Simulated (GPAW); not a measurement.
## carbon nanotube (3, 3); a Na atom over a ring: current against bias, fitted and tested on a withheld row

System: carbon nanotube (3, 3); a Na atom over a ring, 144 C and 1 Na in the cell. Cell as run: a = 12.068, b = 12.068, c = 29.514 Å, angles 90.0, 90.0, 90.0°, 145 atoms. From the study “Ballistic transport through a carbon nanotube (3, 3); a Na atom over a ring, cheap and dear”.

Method: GPAW LCAO, PAW setups; Landauer transmission from Green's functions with principal layers (ASE), zero bias; GPAW LCAO, PAW setups; Landauer transmission from Green's functions with principal layers (ASE), zero bias (GPAW 26.7.0). Settings shared by all rows: szp(dzp) basis, PBE, grid spacing 0.2 Å, smearing width 0.1 eV, energies (-2, 2, 0.05) eV, broadening 0.0001 eV, 1×1×3 SCF mesh, 15 k-points along the leads, period 7.37854 Å, temperature 77 K, collinear spin, repeats 2, starting moments on C, summing to 1 μB. The geometry was built from estimated bond lengths and not relaxed, so the numbers describe this model structure. The currents use the zero-bias T(E) throughout, which holds only while the bias is small against the distance to the nearest feature. One magnetic start was tried; another order may lie lower.

Current through one cell, from the zero-bias transmission. not self-consistent under bias; the bias window is split evenly.

Results; the value marked ? is withheld:

```
bias (V)  current (μA)
     0.1          15.5
     0.2          30.9
     0.5          77.3
       1             ?
     1.5         223.8
       2         333.5
```

Fit the rows given and predict the current at bias = 1 V.

**Law.** With a transmission fixed at zero bias and a window split evenly, the current is odd in the bias: the first term is the conductance and the next ones follow the change of the transmission across the window. In symbols, I = c1 V + c3 V³ + c5 V⁵, with current in μA.

**Fit.** Least squares on 5 rows gives c1 = 156.695, c3 = -10.836 and c5 = 3.3373.

```
bias (V)  computed     fit  computed − fit
     0.1      15.5   15.66           -0.16
     0.2      30.9   31.25           -0.35
     0.5      77.3   77.10            0.20
     1.5     223.8  223.81           -0.01
       2     333.5  333.50            0.00
```

In this fit the linear term is a conductance of 2.02 G₀ (G₀ = 77.48 μS).

**Prediction.** At bias = 1 V the law predicts 149.20 μA. The computed value is 153.6 μA, 4.40 above the prediction (3.0 % of it). The row lies between fitted rows, so this is an interpolation. The miss is 23 times the rms residual of the fit, 0.20.

The run (GPAW, transmission, PBE, LCAO, spin-polarised, NaC144, 145 atoms, k-mesh 1×1×3, basis szp(dzp), transverse mesh 1×1) took 39 min on 1 thread of Arm Neoverse V1, shared host.

[Logs are printed without paths, hosts, clocks, repeated set-up lines and the standing remarks that a program may print on its own settings, such as how far it seeks lower states.]

[Hosts, paths, dates, database ids (printed as entryN), source tags and the programs' standing remarks are cut or masked in the printed files.]
